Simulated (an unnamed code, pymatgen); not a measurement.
# Simulating diffraction from TaAl4V2Mo

Wanted: positions, intensities and indices of the lines of TaAl4V2Mo. A made-up structure: cell and coordinates come from a PBEsol relaxation of a made-up starting structure.

Library: pymatgen 2026.9.24; kinematic powder neutron diffraction, constant wavelength, bound coherent scattering lengths of natural elements, Lorentz factor 1/(sin² θ cos θ), nuclear scattering alone.

## Run 1: neutrons of λ = 1.494 Å

File run.py:

```python
from pymatgen.analysis.diffraction.neutron import NDCalculator
from pymatgen.core import Lattice, Structure

s = Structure.from_spacegroup(
    "P4/mmm", Lattice.tetragonal(3.79908, 8.1792),
    ["Ta", "Mo", "V", "V", "Al"],
    [[0.5, 0.5, 0.5],
     [0, 0, 0],
     [0, 0, 0.5],
     [0.5, 0.5, 0],
     [0, 0.5, 0.75308]], tol=1e-3)
print(s.composition.formula, "|", len(s), "sites | density %.3f g/cm^3" % s.density)
calc = NDCalculator(wavelength=1.494, debye_waller_factors={"Ta": 1.15, "Mo": 1.4, "V": 1.87, "Al": 1.45})
pat = calc.get_pattern(s, two_theta_range=(5, 80))
print("two_theta,d_spacing,intensity,reflections")
for tt, d, i, hkls in zip(pat.x, pat.d_hkls, pat.y, pat.hkls):
    if i < 1:
        continue
    print(f"{tt:.3f},{d:.4f},{i:.2f}," + " ".join("(" + " ".join(map(str, h["hkl"])) + ")x%d" % h["multiplicity"] for h in hkls))
```

```console
$ python run.py
```

```text
Ta1 Al4 V2 Mo1 | 8 sites | density 6.846 g/cm^3
two_theta,d_spacing,intensity,reflections
25.043,3.4455,71.78,(1 0 1)x8
38.865,2.2453,100.00,(1 1 2)x8
39.418,2.2150,28.45,(1 0 3)x8
42.854,2.0448,20.39,(0 0 4)x2
46.314,1.8995,34.84,(2 0 0)x4
53.366,1.6635,30.52,(2 1 1)x16
59.627,1.5025,12.16,(1 0 5)x8
62.404,1.4419,22.16,(2 1 3)x16
64.926,1.3917,34.59,(2 0 4)x8
67.579,1.3432,15.99,(2 2 0)x4
73.298,1.2514,8.03,(3 0 1)x8
75.830,1.2156,25.24,(1 1 6)x8
78.678,1.1784,14.01,(2 1 5)x16
```

It took 1.4 s on 4 threads of Arm Neoverse V1, with other jobs on the host, peak memory 0.17 GiB.

13 lines are printed; the strongest is 112 at 38.87° (d = 2.245 Å).

**Reading.** The cell of run 1 is tetragonal, P4/mmm. In the true structure no condition holds for general hkl: the lattice is primitive. The space group sets no further condition on zones or rows. Absences alone leave P4, P-4, P4/m, P422, P4mm, P-42m, P-4m2 and P4/mmm; intensities must choose among them. The listed lines don't settle it: they also obey conditions that the true group lacks (for one, hkl: h+k+l=2n; hk0: k=2n; hhl: 2h+l=4n), since the lines that break them are weak, overlapped or out of range. Groups such as I4_1/amd, I4_1md, I-42d, I4_1/a, I4_1, I4_122, I4 and I-4, each with conditions of its own, can't be excluded from this list. The lines of run 1 alone also index on a smaller cell.

[Logs are printed without paths, hosts, clocks, repeated set-up lines and the standing remarks that a program may print on its own settings, such as how far it seeks lower states.]

[A formula made up here can match a known compound.]
